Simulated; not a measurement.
# Dielectric response of RbCl (001) films, part 2 of 3

How well do thin rocksalt RbCl (001) films screen a perpendicular field?

Plane-wave DFT, PBE, built-in PAW (set soft_1); PAW set soft_1 (the session's first sound run).

So far. Step 8 (Field on, atoms free, 6 atoms, field -0.05 V/Å): The dipole is -0.0570 e·Å, and the gap on the mesh 4.738 eV. Step 9 (Response with the atoms relaxed, 6 atoms, units 3): The induced dipole is that of a conductor 9.53 Å thick.

**10. Relaxation, 10 atoms, units 5**

This step: plane-wave DFT, PBE, built-in PAW (set soft_1); PAW set soft_1.

System of this step: RbCl (001), 5 units. The cell holds 10 atoms: 5 Rb and 5 Cl. Cell: a = 4.653 Å, b = 4.653 Å, c = 31.160 Å, α = 90.0°, β = 90.0°, γ = 90.0°. It derives from RbCl (rocksalt RbCl). Vacuum lies along c.

The next thickness, treated alike, so that differences show the interior and the faces cancel.

input.yaml reads:

```yaml
crystal:
  lattice:
    - [4.65276262, 0.0, 0.0]
    - [0.0, 4.65276262, 0.0]
    - [0.0, 0.0, 31.16]
  atoms:
    - { symbol: Rb, position: [0.5, 0.5, 0.2888318357] }
    - { symbol: Cl, position: [0.0, 0.0, 0.2888318357] }
    - { symbol: Rb, position: [0.0, 0.0, 0.3944159178] }
    - { symbol: Cl, position: [0.5, 0.5, 0.3944159178] }
    - { symbol: Rb, position: [0.5, 0.5, 0.5] }
    - { symbol: Cl, position: [0.0, 0.0, 0.5] }
    - { symbol: Rb, position: [0.0, 0.0, 0.6055840822] }
    - { symbol: Cl, position: [0.5, 0.5, 0.6055840822] }
    - { symbol: Rb, position: [0.5, 0.5, 0.7111681643] }
    - { symbol: Cl, position: [0.0, 0.0, 0.7111681643] }
kpoints:
  mp_grid: { grid: [6, 6, 1] }
hamiltonian:
  xc: pbe
  pseudopotentials: { kind: paw, paw: { folder: soft_1 } }
scf:
  occupations: { method: fixed }
  convergence: { dr2_threshold: 1.0e-09 }
efield:
  axis: 3
  dipole_correction: true
  ramp_position: 0.97
  ramp_width: 0.06
relax:
  f_tol: 0.003
  max_steps: 100
output:
  write_potential: true
  write_density: true
  volumetric_format: npy
```

The run is started by

```sh
dft run input.yaml --threads 4 --pin off --max-ram 8192MiB --backend cpu --events-out ev --progress --plain --runs-dir out
```

It took 29 s on 4 threads of Arm Neoverse V1, shared host; peak memory 1.1 GiB; 1.9 min of CPU time.

Step by step:

```
step  energy less that of the first step (eV)  largest force component (eV/Å)
   1                                   0.0000                          0.0591
   2                                  -0.0100                          0.0240
   3                                  -0.0135                          0.0041
   4                                  -0.0136                          0.0007
```

Forces are held to the 8 operations that the run works with; a distortion that breaks them can't arise in this run.

The atoms that moved most (Å):

```
atom     dx     dy      dz  length
Cl10  0.000  0.000   0.144   0.144
 Cl2  0.000  0.000  -0.144   0.144
 Rb1  0.000  0.000  -0.123   0.123
 Rb9  0.000  0.000   0.123   0.123
 Rb3  0.000  0.000  -0.084   0.084
 Rb7  0.000  0.000   0.084   0.084
 Cl8  0.000  0.000   0.083   0.083
 Cl4  0.000  0.000  -0.083   0.083
```

The relaxation took 4 steps and lowered the energy by 0.014 eV; the largest force on the free atoms ends at 7.1e-4 eV/Å.

The gap is 4.78 eV, with the valence edge 6.01 eV and the conduction edge 1.23 eV under the upper vacuum level.

**11. Single point on the relaxed film, 10 atoms, units 5**

input.yaml, the sections that differ from step 10:

```yaml
crystal:
  lattice:
    - [4.65276262, 0.0, 0.0]
    - [0.0, 4.65276262, 0.0]
    - [0.0, 0.0, 31.16]
  atoms:
    - { symbol: Rb, position: [0.5, 0.5, 0.2848718186] }
    - { symbol: Cl, position: [0.0, 0.0, 0.2841987441] }
    - { symbol: Rb, position: [0.0, 0.0, 0.3917213385] }
    - { symbol: Cl, position: [0.5, 0.5, 0.3917596416] }
    - { symbol: Rb, position: [0.5, 0.5, 0.4999999949] }
    - { symbol: Cl, position: [0.0, 0.0, 0.5000000004] }
    - { symbol: Rb, position: [0.0, 0.0, 0.6082786507] }
    - { symbol: Cl, position: [0.5, 0.5, 0.6082403699] }
    - { symbol: Rb, position: [0.5, 0.5, 0.7151281766] }
    - { symbol: Cl, position: [0.0, 0.0, 0.7158012648] }
output:
  eigenvalues: true
  write_potential: true
  write_density: true
  volumetric_format: npy
  elf: true
# kpoints, hamiltonian, scf, efield: as in step 10
# relax: removed
```

The job ended after 12 s (4 threads; peak memory 1.1 GiB).

The gap is 4.78 eV, with the valence edge 6.01 eV and the conduction edge 1.23 eV under the upper vacuum level.

**12. Atoms held, 10 atoms, units 5, field 0.05 V/Å**

Edit input.yaml of step 11 so:

```diff
@@ -23,3 +23,3 @@
   occupations: { method: fixed }
-  convergence: { dr2_threshold: 1.0e-09 }
+  convergence: { dr2_threshold: 1.0e-10 }
 efield:
@@ -29,4 +29,4 @@
   ramp_width: 0.06
+  amplitude: 0.05
 output:
-  eigenvalues: true
   write_potential: true
@@ -34,2 +34 @@
   volumetric_format: npy
-  elf: true
```

Wall time 12 s (4 threads); peak memory 1.1 GiB.

The dipole is 0.0577 e·Å, and the gap on the mesh 4.537 eV.

**13. Single point, 10 atoms, units 5, field -0.05 V/Å**

Edit input.yaml of step 12 so:

```diff
@@ -29,3 +29,3 @@
   ramp_width: 0.06
-  amplitude: 0.05
+  amplitude: -0.05
 output:
```

Elapsed: 12 s, on 4 threads; peak memory 1.1 GiB; 47 s of CPU time.

The dipole is -0.0577 e·Å, and the gap on the mesh 4.538 eV.

**14. Response with the atoms held, 10 atoms, units 5**

This step: plane-wave DFT, PBE, built-in PAW (set soft_1); response to a field along the normal, atoms held; PAW set soft_1.

Local field over the applied field, running mean. From the potentials at -0.05 and 0.05 V/Å; running mean over 3.29 Å, taken twice. Table of local field over applied field by z:

z (Å), local field over applied field and a bar from the least value:
```
        4      0.962 ##############################
        5      0.970 ##############################
        6      0.883 #########################
        7      0.735 #################
        8      0.577 ########
        9      0.469 ##
       10      0.431 
       11      0.428 
       12      0.431 
       13      0.434 
       14      0.436 
       15      0.436 
       16      0.436 
       17      0.436 
       18      0.435 
       19      0.432 
       20      0.428 
       21      0.430 
       22      0.459 ##
       23      0.555 #######
       24      0.708 ################
       25      0.863 ########################
       26      0.961 ##############################
```

The induced dipole is that of a conductor 9.64 Å thick.

**15. Relaxing in the field, 10 atoms, units 5, field 0.05 V/Å**

This step: plane-wave DFT, PBE, built-in PAW (set soft_1); PAW set soft_1.

The same pair of relaxations in the field for this thickness.

Edit input.yaml of step 13 so:

```diff
@@ -29,3 +29,6 @@
   ramp_width: 0.06
-  amplitude: -0.05
+  amplitude: 0.05
+relax:
+  f_tol: 0.0006
+  max_steps: 70
 output:
```

Elapsed: 23 s, on 4 threads; peak memory 1 GiB.

Relaxation path:

```
step  energy less that of the first step (eV)  largest force component (eV/Å)
   1                                   0.0000                          0.0252
   2                                  -0.0008                          0.0082
   3                                  -0.0008                          0.0005
```

Forces are held to the 8 operations that the run works with; a distortion that breaks them can't arise in this run.

The atoms that moved most (Å):

```
atom     dx     dy      dz  length
 Cl2  0.000  0.000  -0.010   0.010
 Rb9  0.000  0.000   0.010   0.010
Cl10  0.000  0.000  -0.009   0.009
 Rb1  0.000  0.000   0.008   0.008
 Rb5  0.000  0.000   0.006   0.006
 Cl6  0.000  0.000  -0.006   0.006
```

The relaxed structure:

```cif
data_structure
_symmetry_space_group_name_H-M 'P 1'
_symmetry_Int_Tables_number 1
_cell_length_a 4.6528
_cell_length_b 4.6528
_cell_length_c 31.1600
_cell_angle_alpha 90.000
_cell_angle_beta 90.000
_cell_angle_gamma 90.000
_cell_volume 674.56
loop_
_atom_site_label
_atom_site_type_symbol
_atom_site_fract_x
_atom_site_fract_y
_atom_site_fract_z
_atom_site_occupancy
Rb1 Rb 0.50000 0.50000 0.28513 1
Cl2 Cl 0.00000 0.00000 0.28387 1
Rb3 Rb 0.00000 0.00000 0.39185 1
Cl4 Cl 0.50000 0.50000 0.39162 1
Rb5 Rb 0.50000 0.50000 0.50021 1
Cl6 Cl 0.00000 0.00000 0.49979 1
Rb7 Rb 0.00000 0.00000 0.60843 1
Cl8 Cl 0.50000 0.50000 0.60813 1
Rb9 Rb 0.50000 0.50000 0.71545 1
Cl10 Cl 0.00000 0.00000 0.71551 1
```

The relaxation took 3 steps and lowered the energy by 8.2e-4 eV; the largest force on the free atoms ends at 5.1e-4 eV/Å.

The dipole is 0.0905 e·Å, and the gap on the mesh 4.714 eV.

**16. Field on, atoms free, 10 atoms, units 5, field -0.05 V/Å**

Edit input.yaml of step 15 so:

```diff
@@ -29,3 +29,3 @@
   ramp_width: 0.06
-  amplitude: 0.05
+  amplitude: -0.05
 relax:
```

The job ended after 23 s (4 threads; peak memory 1 GiB; 89 s of CPU time).

Step by step:

```
step  energy less that of the first step (eV)  largest force component (eV/Å)
   1                                   0.0000                          0.0252
   2                                  -0.0008                          0.0082
   3                                  -0.0008                          0.0005
```

The run keeps the 8 symmetry operations that it works with, so distortions that break them were not tested.

The atoms that moved most (Å):

```
atom     dx     dy      dz  length
Cl10  0.000  0.000   0.010   0.010
 Rb1  0.000  0.000  -0.010   0.010
 Cl2  0.000  0.000   0.009   0.009
 Rb9  0.000  0.000  -0.008   0.008
 Rb5  0.000  0.000  -0.006   0.006
 Cl6  0.000  0.000   0.006   0.006
```

The relaxation took 3 steps and lowered the energy by 8.2e-4 eV; the largest force on the free atoms ends at 5.1e-4 eV/Å.

The dipole is -0.0905 e·Å, and the gap on the mesh 4.714 eV.

**17. Response with the atoms relaxed, 10 atoms, units 5**

This step: plane-wave DFT, PBE, built-in PAW (set soft_1); response to a field along the normal, atoms relaxed; PAW set soft_1.

Local field over the applied field, running mean. From the potentials at -0.05 and 0.05 V/Å; running mean over 3.29 Å, taken twice. Table of local field over applied field by z:

z (Å), local field over applied field and a bar from the least value:
```
        4      0.969 ##############################
        5      0.960 ##############################
        6      0.834 ##########################
        7      0.538 #################
        8      0.255 ########
        9     -0.011 
       10      0.058 ##
       11      0.128 ####
       12      0.214 #######
       13      0.202 ######
       14      0.172 ######
       15      0.142 #####
       16      0.131 ####
       17      0.166 #####
       18      0.199 ######
       19      0.229 #######
       20      0.139 #####
       21      0.068 ##
       22      0.001 
       23      0.216 #######
       24      0.490 ###############
       25      0.781 ########################
       26      0.963 ##############################
```

The induced dipole is that of a conductor 15.13 Å thick.

**18. Relaxing the film, 16 atoms, units 8**

This step: plane-wave DFT, PBE, built-in PAW (set soft_1); PAW set soft_1.

System of this step: RbCl (001), 8 units. The cell holds 16 atoms: 8 Rb and 8 Cl. Cell: a = 4.653 Å, b = 4.653 Å, c = 41.030 Å, α = 90.0°, β = 90.0°, γ = 90.0°. It derives from RbCl (rocksalt RbCl). Vacuum lies along c.

input.yaml reads:

```yaml
crystal:
  lattice:
    - [4.65276262, 0.0, 0.0]
    - [0.0, 4.65276262, 0.0]
    - [0.0, 0.0, 41.03]
  atoms:
    - { symbol: Rb, position: [0.5, 0.5, 0.2193516939] }
    - { symbol: Cl, position: [0.0, 0.0, 0.2193516939] }
    - { symbol: Rb, position: [0.0, 0.0, 0.2995369242] }
    - { symbol: Cl, position: [0.5, 0.5, 0.2995369242] }
    - { symbol: Rb, position: [0.5, 0.5, 0.3797221545] }
    - { symbol: Cl, position: [0.0, 0.0, 0.3797221545] }
    - { symbol: Rb, position: [0.0, 0.0, 0.4599073848] }
    - { symbol: Cl, position: [0.5, 0.5, 0.4599073848] }
    - { symbol: Rb, position: [0.5, 0.5, 0.5400926152] }
    - { symbol: Cl, position: [0.0, 0.0, 0.5400926152] }
    - { symbol: Rb, position: [0.0, 0.0, 0.6202778455] }
    - { symbol: Cl, position: [0.5, 0.5, 0.6202778455] }
    - { symbol: Rb, position: [0.5, 0.5, 0.7004630758] }
    - { symbol: Cl, position: [0.0, 0.0, 0.7004630758] }
    - { symbol: Rb, position: [0.0, 0.0, 0.7806483061] }
    - { symbol: Cl, position: [0.5, 0.5, 0.7806483061] }
kpoints:
  mp_grid: { grid: [6, 6, 1] }
hamiltonian:
  xc: pbe
  pseudopotentials: { kind: paw, paw: { folder: soft_1 } }
scf:
  occupations: { method: fixed }
  convergence: { dr2_threshold: 1.0e-09 }
efield:
  axis: 3
  dipole_correction: true
  ramp_position: 0.97
  ramp_width: 0.06
relax:
  f_tol: 0.003
  max_steps: 100
output:
  write_potential: true
  write_density: true
  volumetric_format: npy
```

Run time: 98 s. Hardware: 4 threads; peak memory 1.7 GiB; 6.4 min of CPU time.

Step by step:

```
step  energy less that of the first step (eV)  largest force component (eV/Å)
   1                                   0.0000                          0.0591
   2                                  -0.0173                          0.0258
   3                                  -0.0242                          0.0272
   4                                  -0.0267                          0.0181
   5                                  -0.0270                          0.0038
   6                                  -0.0270                          0.0002
```

The run keeps the 8 symmetry operations that it works with, so distortions that break them were not tested.

The atoms that moved most (Å):

```
atom     dx     dy      dz  length
 Cl2  0.000  0.000  -0.266   0.266
Cl16  0.000  0.000   0.266   0.266
Rb15  0.000  0.000   0.246   0.246
 Rb1  0.000  0.000  -0.246   0.246
Rb13  0.000  0.000   0.205   0.205
 Rb3  0.000  0.000  -0.205   0.205
 Cl4  0.000  0.000  -0.204   0.204
Cl14  0.000  0.000   0.204   0.204
```

The relaxed structure:

```cif
data_structure
_symmetry_space_group_name_H-M 'P 1'
_symmetry_Int_Tables_number 1
_cell_length_a 4.6528
_cell_length_b 4.6528
_cell_length_c 41.0300
_cell_angle_alpha 90.000
_cell_angle_beta 90.000
_cell_angle_gamma 90.000
_cell_volume 888.23
loop_
_atom_site_label
_atom_site_type_symbol
_atom_site_fract_x
_atom_site_fract_y
_atom_site_fract_z
_atom_site_occupancy
Rb1 Rb 0.50000 0.50000 0.21337 1
Cl2 Cl 0.00000 0.00000 0.21287 1
Rb3 Rb 0.00000 0.00000 0.29453 1
Cl4 Cl 0.50000 0.50000 0.29455 1
Rb5 Rb 0.50000 0.50000 0.37677 1
Cl6 Cl 0.00000 0.00000 0.37678 1
Rb7 Rb 0.00000 0.00000 0.45893 1
Cl8 Cl 0.50000 0.50000 0.45892 1
Rb9 Rb 0.50000 0.50000 0.54107 1
Cl10 Cl 0.00000 0.00000 0.54108 1
Rb11 Rb 0.00000 0.00000 0.62323 1
Cl12 Cl 0.50000 0.50000 0.62322 1
Rb13 Rb 0.50000 0.50000 0.70547 1
Cl14 Cl 0.00000 0.00000 0.70545 1
Rb15 Rb 0.00000 0.00000 0.78663 1
Cl16 Cl 0.50000 0.50000 0.78713 1
```

Running mean over 3.29 Å of the planar mean; the ramp of the sawtooth is left out. Electron's electrostatic potential energy less the highest filled level against z:

z (Å), electron's electrostatic potential energy less the highest filled level (eV) and a bar:
```
        4       6.01 ##############################
        5       6.01 ##############################
        6       5.89 #############################
        7       3.71 ##################
        8       0.69 #
        9       0.48 
       10       0.61 #
       11       0.56 #
       12       0.46 
       13       0.55 
       14       0.80 ##
       15       0.48 
       16       0.48 
       17       0.81 ##
       18       0.52 
       19       0.46 
       20       0.65 #
       21       0.67 #
       22       0.46 
       23       0.52 
       24       0.81 ##
       25       0.48 
       26       0.47 
       27       0.79 ##
       28       0.56 #
       29       0.46 
       30       0.55 
       31       0.62 #
       32       0.48 
       33       0.67 #
       34       3.57 #################
       35       5.88 #############################
       36       6.01 ##############################
       37       6.01 ##############################
```

The relaxation took 6 steps and lowered the energy by 0.027 eV; the largest force on the free atoms ends at 2.4e-4 eV/Å.

The gap is 4.79 eV, with the valence edge 6.01 eV and the conduction edge 1.22 eV under the upper vacuum level.

**19. Comparing the runs**

Times are for 4 threads of Arm Neoverse V1, shared host. The runs compared:

```
no.  units  gap by band count (eV)  electron affinity, upper face (eV)  time  memory (GiB)
  1      3                   4.758                               1.248  13 s          0.74
  2      5                   4.779                               1.234  29 s           1.1
  3      8                   4.788                               1.224  98 s           1.7
```

The runs together. Table of valence density, planar mean by z:

```
z (Å)  3 (e/Å³)  5 (e/Å³)  8 (e/Å³)
    5    1.4e-5    1.8e-5    2.6e-5
    6    2.3e-4    3.0e-4    4.2e-4
    7   0.00452   0.00594   0.00867
    8     0.124     0.160     0.225
    9     0.484     0.478     0.462
   10    0.0885    0.0690    0.0471
   11    0.0427    0.0561    0.0824
   12     0.456     0.470     0.481
   13     0.244     0.197     0.138
   14    0.0226    0.0232    0.0280
   15     0.291     0.323     0.388
   16     0.431     0.407     0.346
   17    0.0301    0.0308    0.0242
   18   0.00126     0.122     0.179
   19    7.2e-5     0.482     0.474
   20    4.5e-6    0.0924    0.0615
   21         0    0.0427    0.0565
   22         0     0.452     0.471
   23         0     0.246     0.194
   24         0   0.00997    0.0233
```

(Part 2 of 3 ends here.)

[Logs are printed without paths, hosts, clocks, repeated set-up lines and the standing remarks that a program may print on its own settings, such as how far it seeks lower states.]

[Hosts, paths, dates, database ids (printed as entryN), source tags and the programs' standing remarks are cut or masked in the printed files.]

[Maps of the electrostatic potential energy from the program leave out the sawtooth potential of an applied field or a dipole correction, so their vacuum need not be flat; planar profiles and work functions include it.]
